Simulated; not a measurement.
**GaSb monolayer under biaxial strain in the plane of the sheet**

Wanted: the shifts of the zone-centre modes of GaSb monolayer with strain.

Main program and level: unnamed code; DFT LDA, scalar-relativistic, plane waves, PAW; PAW set soft_1.

Most raw output is cut from this account.

**1. The structure**

The cell holds 2 atoms: 1 Ga and 1 Sb. Cell: a = 4.400 Å, b = 4.400 Å, c = 25.200 Å, α = 90.0°, β = 90.0°, γ = 120.0°. Vacuum lies along c. The height across the vacuum is the one that the program set for its solve, not the one typed.

**2. Bringing the structure to rest**

Harmonic phonons are second derivatives at a point where the forces vanish, and they are wanted at zero stress, so atoms and cell are relaxed first. The program lengthens the typed cell of 20.0 Å along the normal to 25.2 Å, as its cut-off of the electrostatics needs, and moves no atom.

input.yaml

```yaml
crystal:
  lattice:
    - [4.4, 0.0, 0.0]
    - [-2.2, 3.81051, 0.0]
    - [0.0, 0.0, 20.0]
  atoms:
    - { symbol: Ga, position: [0.333333, 0.666667, 0.5175] }
    - { symbol: Sb, position: [0.666667, 0.333333, 0.4825] }
  periodic: [true, true, false]
kpoints:
  mp_grid: { grid: [9, 9, 1] }
hamiltonian:
  xc: lda
  pseudopotentials: { kind: paw, paw: { folder: soft_1 }, xc_functional: pbe }
scf:
  occupations: { method: gaussian, width: 0.02 }
output:
  forces: true
  stress: true
  eigenvalues: true
relax:
  adjacent_minimum: "off"
  f_tol: 0.005
  max_steps: 80
  cell: { stress_2d_tol: 0.02 }
```

On the command line:

```bash
$ dft run input.yaml --threads 4 --pin off --max-ram 16384MiB --backend cpu --events-out ev --progress --plain --runs-dir out
```

Wall time 19 s (4 threads of Arm Neoverse V1, shared host); peak memory 0.63 GiB.

Step by step:

```
step  energy less that of the first step (eV)  largest force component (eV/Å)  volume (Å³)
   1                                   0.0000                          0.2850       422.51
   2                                  -0.0557                          0.1088       407.25
   3                                  -0.0657                          0.0598       398.94
   4                                  -0.0666                          0.0054       397.64
   5                                  -0.0666                          0.0026       397.71
  6*                                  -0.0663                          0.0026       397.71
```

Relaxation steps marked * repeat the geometry before them on a plane-wave basis chosen anew for their cell, so energy and pressure can jump there.

Forces are held to the 6 operations that the run works with; a distortion that breaks them can't arise in this run.

```
cell as run  before  after  change
      a (Å)   4.400  4.269  -3.0 %
      b (Å)   4.400  4.269  -3.0 %
```

The atoms that moved most (Å, along periodic axes as changes of fractional coordinates times the final cell, across vacuum about the mean position):

```
atom     dx     dy      dz  length
 Ga1  0.000  0.000  -0.024   0.024
 Sb2  0.000  0.000   0.024   0.024
```

The relaxed structure:

```xyz
2
Lattice="4.2689 0.0000 0.0000 -2.1345 3.6970 0.0000 0.0000 0.0000 25.2000" Properties=species:S:1:pos:R:3
Ga    0.0000    2.4647   10.3257
Sb    2.1345    1.2323    9.6743
```

Numbers from this step:

```yaml
gap_on_the_k_mesh: 1.016 eV
area_per_atom: 7.891 Å²
```

The relaxation ends with a largest force component of 0.0026 eV/Å.

**3. Tight relaxation**

Phonons need small forces and stress, so the relaxation is finished with tight tolerances on 9×9×1 k points.

input.yaml

```yaml
crystal:
  lattice:
    - [4.2689073583, 0.0, 0.0]
    - [-2.1344536791, 3.6969822187, 0.0]
    - [0.0, 0.0, 25.2]
  atoms:
    - { symbol: Ga, position: [0.3333333333, 0.6666666667, 0.4097496447] }
    - { symbol: Sb, position: [0.6666666667, 0.3333333333, 0.383901149] }
  periodic: [true, true, false]
kpoints:
  mp_grid: { grid: [9, 9, 1] }
hamiltonian:
  xc: lda
  pseudopotentials: { kind: paw, paw: { folder: soft_1 }, xc_functional: pbe }
scf:
  occupations: { method: fixed }
output:
  forces: true
  stress: true
  eigenvalues: true
  write_density: true
  write_potential: true
  elf: true
  volumetric_format: npy
relax:
  adjacent_minimum: "off"
  f_tol: 0.001
  max_steps: 60
  cell: { stress_2d_tol: 0.002 }
```

Wall time 11 s (4 threads); peak memory 0.61 GiB.

Little changed from the start: no atom moved by 0.005 Å and no cell edge by 0.1 %.

This step gave:

- gap on the k-mesh: 1.017 eV
- area per atom: 7.89 Å²

Valence density in the ac plane at fractional y = 0.333, with atoms of Sb within 0.2 Å of it. It is the smooth field of the valence electrons, not physical close to the nuclei.

Ten steps, logarithmic in the rise over the least value, from '_' (0.00 × 1e0 e/Å³) to '@' (9.88 × 1e0 e/Å³), each cell a mean:
```
____________________________
____________________________
____________________________
____________________________
____________________________
____________________________
____________________________
____________________________
____________________________
____________________________
____________________________
____________________________
____________________________
............::::------::::..
::::..::::--==**@@@@@@##==--
..______....::==**##**==--::
____________________________
____________________________
____________________________
____________________________
____________________________
____________________________
____________________________
____________________________
```
Columns run along a (4.3 Å), rows up along c (25.2 Å). Atoms in or near the plane, at fractional coordinates: Sb at (0.67, 0.38).

Electrostatic potential energy in the ac plane at fractional y = 0.333, with atoms of Sb within 0.2 Å of it. With pseudopotentials it is smooth inside the atoms' cores, unlike the true potential.

Ten even steps from '_' (-19 eV) to '@' (0 eV), each cell a mean:
```
@@@@@@@@@@@@@@@@@@@@@@@@@@@@
@@@@@@@@@@@@@@@@@@@@@@@@@@@@
@@@@@@@@@@@@@@@@@@@@@@@@@@@@
@@@@@@@@@@@@@@@@@@@@@@@@@@@@
@@@@@@@@@@@@@@@@@@@@@@@@@@@@
@@@@@@@@@@@@@@@@@@@@@@@@@@@@
@@@@@@@@@@@@@@@@@@@@@@@@@@@@
@@@@@@@@@@@@@@@@@@@@@@@@@@@@
@@@@@@@@@@@@@@@@@@@@@@@@@@@@
@@@@@@@@@@@@@@@@@@@@@@@@@@@@
@@@@@@@@@@@@@@@@@@@@@@@@@@@@
@@@@@@@@@@@@@@@@@@@@@@@@@@@@
@@@@@@@@@@@@@@@@@@@@@@@@@@@@
%%%%##%%%%%%##**++==++++##%%
##########++..____________==
%%@@@@@@%%##++--::....::==##
@@@@@@@@@@@@@@@@@@@@@@@@@@@@
@@@@@@@@@@@@@@@@@@@@@@@@@@@@
@@@@@@@@@@@@@@@@@@@@@@@@@@@@
@@@@@@@@@@@@@@@@@@@@@@@@@@@@
@@@@@@@@@@@@@@@@@@@@@@@@@@@@
@@@@@@@@@@@@@@@@@@@@@@@@@@@@
@@@@@@@@@@@@@@@@@@@@@@@@@@@@
@@@@@@@@@@@@@@@@@@@@@@@@@@@@
```
Columns run along a (4.3 Å; values clipped at the 3rd and 97th percentile), rows up along c (25.2 Å). Atoms in or near the plane, at fractional coordinates: Sb at (0.67, 0.38).

ELF in the ac plane at fractional y = 0.333, with atoms of Sb within 0.2 Å of it. It is the smooth field of the valence electrons, not physical close to the nuclei.

Ten even steps from '_' (0.00) to '@' (0.73), each cell a mean:
```
____________________________
____________________________
____________________________
____________________________
____________________________
____________________________
____________________________
____________________________
____________________________
____________________________
____________________________
____________________________
::::::::::::----======----::
**++==++**####**********####
##++====**##**--......::++##
++::..::==##%%##**++++##%%%%
::______..==##%%@@@@@@@@##++
____________..::::----::..__
____________________________
____________________________
____________________________
____________________________
____________________________
____________________________
```
Columns run along a (4.3 Å), rows up along c (25.2 Å). Atoms in or near the plane, at fractional coordinates: Sb at (0.67, 0.38).

The largest force component left is 0.69 meV/Å, within the tolerances set.

**4. Modes at rest**

Phonons follow from the second derivative of the energy, found here by linear response.

The modes at rest are the reference of the series.

input.yaml, the sections that differ from step 3:

```yaml
crystal:
  lattice:
    - [4.2686047967, 0.0, 0.0]
    - [-2.1343023983, 3.6967201926, 0.0]
    - [0.0, 0.0, 25.2]
  atoms:
    - { symbol: Ga, position: [0.3333333333, 0.6666666667, 0.4097773206] }
    - { symbol: Sb, position: [0.6666666667, 0.3333333333, 0.3838734731] }
  periodic: [true, true, false]
output:
  eigenvalues: true
phonons:
  method: dfpt
# kpoints, hamiltonian, scf: as in step 3
# relax: removed
```

Elapsed: 26 s, on 4 threads; peak memory 1 GiB; 95 s of CPU time.

Numbers from this step:

```
sum-rule residual before enforcement                    : 2.08e-4 eV/Å²
point group                                             : 3m
highest optical mode at the zone centre (no LO-TO term) : 244.7 cm⁻¹
lowest optical zone-centre mode                         : 127.0 cm⁻¹
```

Without the LO-TO term. Patterns of degenerate modes are one choice out of their space. Modes at Γ, with each element's share of the kinetic energy:

```
mode  frequency (cm⁻¹)  symmetry  Ga %  Sb %
   1               0.0  acoustic    36    64
   2               0.0  acoustic    36    64
   3               0.0  acoustic    36    64
   4             127.0        A1    64    36
   5             244.7         E    64    36
   6             244.7         E    64    36
```

Displacements in mode 4 (127.0 cm⁻¹), the largest set to 1:
```
Ga1  0.00  0.00  1.00
Sb2  0.00  0.00 -0.57
```

Displacements in mode 5 (244.7 cm⁻¹), the largest set to 1:
```
Ga1  0.00  1.00  0.00
Sb2  0.00 -0.57  0.00
```

Before it was imposed, the acoustic sum rule was missed by 2.1e-4 eV/Å². Small misses are needed for a sound result but don't prove that mesh and cutoff are converged. The lowest optical mode is real, 127 cm⁻¹.

**5. Relaxation of a member: biaxial strain of +4 % in the plane of the sheet**

The cell takes a biaxial strain of +4 % in the plane of the sheet. The cell is held, and the atoms relax in it.

input.yaml, the sections that differ from step 4:

```yaml
crystal:
  lattice:
    - [4.4393489885, 0.0, 0.0]
    - [-2.2196744943, 3.8445890003, 0.0]
    - [0.0, 0.0, 25.2]
  atoms:
    - { symbol: Ga, position: [0.3333333333, 0.6666666667, 0.4086053553] }
    - { symbol: Sb, position: [0.6666666667, 0.3333333333, 0.3850454384] }
  periodic: [true, true, false]
scf:
  occupations: { method: gaussian, width: 0.02 }
output:
  forces: true
  stress: true
  eigenvalues: true
relax:
  adjacent_minimum: "off"
  f_tol: 0.001
  max_steps: 60
# kpoints, hamiltonian: as in step 4
# phonons: removed
```

Run time: 12 s. Hardware: 4 threads; peak memory 0.62 GiB.

Relaxation path:

```
step  energy less that of the first step (eV)  largest force component (eV/Å)
   1                                   0.0000                          0.0309
   2                                  -0.0001                          0.0194
   3                                  -0.0002                          0.0004
   4                                  -0.0002                          0.0004
```

The run keeps the 6 symmetry operations that it works with, so distortions that break them were not tested.

Final coordinates:

```cif
data_structure
_symmetry_space_group_name_H-M 'P 1'
_symmetry_Int_Tables_number 1
_cell_length_a 4.4393
_cell_length_b 4.4393
_cell_length_c 25.2000
_cell_angle_alpha 90.000
_cell_angle_beta 90.000
_cell_angle_gamma 120.000
_cell_volume 430.10
loop_
_atom_site_label
_atom_site_type_symbol
_atom_site_fract_x
_atom_site_fract_y
_atom_site_fract_z
_atom_site_occupancy
Ga1 Ga 0.33333 0.66667 0.40834 1
Sb2 Sb 0.66667 0.33333 0.38531 1
```

Numbers from this step:

- gap on the k-mesh: 0.1666 eV
- area per atom: 8.534 Å²

The largest force component left is 0.48 meV/Å.

**6. Modes of this member: biaxial strain of +4 % in the plane of the sheet**

The zone-centre modes follow for biaxial strain of +4 % in the plane of the sheet.

input.yaml, the sections that differ from step 5:

```yaml
crystal:
  lattice:
    - [4.4393489885, 0.0, 0.0]
    - [-2.2196744943, 3.8445890003, 0.0]
    - [0.0, 0.0, 25.2]
  atoms:
    - { symbol: Ga, position: [0.3333333333, 0.6666666667, 0.4083359183] }
    - { symbol: Sb, position: [0.6666666667, 0.3333333333, 0.3853148754] }
  periodic: [true, true, false]
output:
  eigenvalues: true
phonons:
  method: dfpt
# kpoints, hamiltonian, scf: as in step 5
# relax: removed
```

It took 29 s on 4 threads; peak memory 1.1 GiB; 1.8 min of CPU time.

This step gave:

```yaml
sum_rule_residual_before_enforcement: 6.03e-5 eV/Å²
highest_optical_mode_at_the_zone_centre_no_lo_to_term: 213.1 cm⁻¹
lowest_optical_zone_centre_mode: 117.7 cm⁻¹
```

Without the LO-TO term. Patterns of degenerate modes are one choice out of their space. The modes at Γ (shares of kinetic energy by element, %):

```
mode  frequency (cm⁻¹)  symmetry  Ga %  Sb %
   1               0.0  acoustic    36    64
   2               0.0  acoustic    36    64
   3               0.0  acoustic    36    64
   4             117.7        A1    64    36
   5             213.1         E    64    36
   6             213.1         E    64    36
```

Displacements in mode 4 (117.7 cm⁻¹), the largest set to 1:
```
Ga1  0.00  0.00  1.00
Sb2  0.00  0.00 -0.57
```

Displacements in mode 5 (213.1 cm⁻¹), the largest set to 1:
```
Ga1  0.00  1.00  0.00
Sb2  0.00 -0.57  0.00
```

The lowest optical mode is real, 118 cm⁻¹, and the highest lies at 213.1 cm⁻¹.

**7. A member of the series: biaxial strain of -3 % in the plane of the sheet**

The cell takes a biaxial strain of -3 % in the plane of the sheet. The cell is held, and the atoms relax in it.

input.yaml, the sections that differ from step 6:

```yaml
crystal:
  lattice:
    - [4.1405466528, 0.0, 0.0]
    - [-2.0702733264, 3.5858185869, 0.0]
    - [0.0, 0.0, 25.2]
  atoms:
    - { symbol: Ga, position: [0.3333333333, 0.6666666667, 0.4108489109] }
    - { symbol: Sb, position: [0.6666666667, 0.3333333333, 0.3828018828] }
  periodic: [true, true, false]
output:
  forces: true
  stress: true
  eigenvalues: true
relax:
  adjacent_minimum: "off"
  f_tol: 0.001
  max_steps: 60
# kpoints, hamiltonian, scf: as in step 6
# phonons: removed
```

The job ended after 7.2 s (4 threads; peak memory 0.58 GiB).

The steps of the relaxation:

```
step  energy less that of the first step (eV)  largest force component (eV/Å)
   1                                   0.0000                          0.0969
   2                                  -0.0015                          0.0003
   3                                  -0.0015                          0.0004
```

The run keeps the 6 symmetry operations that it works with, so distortions that break them were not tested.

The atoms that moved most (Å):

```
atom     dx     dy      dz  length
 Ga1  0.000  0.000   0.016   0.016
 Sb2  0.000  0.000  -0.016   0.016
```

Final coordinates:

```xyz
2
Lattice="4.1405 0.0000 0.0000 -2.0703 3.5858 0.0000 0.0000 0.0000 25.2000" Properties=species:S:1:pos:R:3
Ga    0.0000    2.3905   10.3689
Sb    2.0703    1.1953    9.6311
```

Numbers from this step:

| Property | Result |
| --- | --- |
| gap on the k-mesh | 0.8871 eV |
| area per atom | 7.424 Å² |

The largest force component left is 0.41 meV/Å.

**8. Modes of this member: biaxial strain of -3 % in the plane of the sheet**

The zone-centre modes follow for biaxial strain of -3 % in the plane of the sheet.

input.yaml, the sections that differ from step 7:

```yaml
crystal:
  lattice:
    - [4.1405466528, 0.0, 0.0]
    - [-2.0702733264, 3.5858185869, 0.0]
    - [0.0, 0.0, 25.2]
  atoms:
    - { symbol: Ga, position: [0.3333333333, 0.6666666667, 0.411464781] }
    - { symbol: Sb, position: [0.6666666667, 0.3333333333, 0.3821860127] }
  periodic: [true, true, false]
scf:
  occupations: { method: fixed }
output:
  eigenvalues: true
phonons:
  method: dfpt
# kpoints, hamiltonian: as in step 7
# relax: removed
```

It took 25 s on 4 threads; peak memory 0.98 GiB.

This step gave:

```
sum-rule residual before enforcement                    : 1.35e-4 eV/Å²
highest optical mode at the zone centre (no LO-TO term) : 263.4 cm⁻¹
lowest optical zone-centre mode                         : 140.8 cm⁻¹
```

Without the LO-TO term. Patterns of degenerate modes are one choice out of their space. The modes at Γ (shares of kinetic energy by element, %):

```
mode  frequency (cm⁻¹)  symmetry  Ga %  Sb %
   1               0.0  acoustic    36    64
   2               0.0  acoustic    36    64
   3               0.0  acoustic    36    64
   4             140.8        A1    64    36
   5             263.4         E    64    36
   6             263.4         E    64    36
```

The lowest optical mode is real, 141 cm⁻¹, and the highest lies at 263.4 cm⁻¹.

Between step 4 and this run (strain -3 %) the value for the highest optical mode at the zone centre (no LO-TO term) moves from 245 cm⁻¹ to 263 cm⁻¹ (+8 %).

**9. All members side by side**

The members are set side by side, also those not shown above.

Energies are extrapolated to zero smearing, and E0 is that at rest; members with a gap under 0.05 eV are left out; the cell is clamped and the atoms are relaxed. State of the crystal along the series:

```
strain (%)  E - E0 (meV/atom)  gap on mesh (eV)
        -3              27.62            0.8871
        -2              12.08             1.039
        -1              2.966              1.17
         0                  0             1.017
         1              2.856             0.782
         2              11.18            0.5556
         3              24.56            0.3502
         4               42.6            0.1666
```

Optical modes are counted from below at rest and tracked from member to member by their patterns, and modes that stay within 0.3 cm⁻¹ of each other stand once; labels, where given, are those at rest; members with a gap under 0.05 eV are left out; the cell is clamped and the atoms are relaxed. Optical modes along the series:

```
strain (%)  optical mode 1 A1 (cm⁻¹)  optical mode 2 E (cm⁻¹)
        -3                     140.8                    263.4
        -2                     135.6                    257.8
        -1                     130.9                    251.6
         0                       127                    244.7
         1                     123.7                    237.4
         2                     121.1                    229.6
         3                     119.1                    221.5
         4                     117.7                    213.1
```

Value and slope at zero strain of a cubic (a lower polynomial where under five rows exist) through the rows within 2 % of rest. Slopes at rest:

```
             mode  frequency (cm⁻¹)  shift per percent of strain (cm⁻¹)
optical mode 1 A1               127                               -3.63
 optical mode 2 E             244.7                               -7.11
```

**10. Summary of results**

```json
{
 "members": "8",
 "highest optical mode at the zone centre (no LO-TO term), at rest": "244.7 cm⁻¹",
 "optical mode 1 A1, shift per percent": "-3.63 cm⁻¹",
 "optical mode 2 E, shift per percent": "-7.11 cm⁻¹"
}
```

The fastest shift in the table of slopes is -7.1 cm⁻¹ for each percent (optical mode 2 E). At strain (%) 5 the gap on the mesh is under 0.05 eV, where mesh and smearing no longer suit, so this member is left out. These are harmonic frequencies at zero temperature: anharmonic shifts, linewidths and thermal expansion are left out. Spin-orbit coupling is left out, which can matter for the heavy elements here. The starting cell was built on a prototype and not taken from a measurement. The PAW files were made for PBE; the program adapts parts of them to the functional of the run, but their partial waves stay those of PBE, an approximation that was not tested in this session. Only the zone centre was solved, so an instability at another wavevector cannot show here. In a sheet the LO-TO splitting vanishes at the zone centre, so no such term is missing here.

[Logs are printed without paths, hosts, clocks, repeated set-up lines and the standing remarks that a program may print on its own settings, such as how far it seeks lower states.]

[Hosts, paths, dates, database ids (printed as entryN), source tags and the programs' standing remarks are cut or masked in the printed files.]
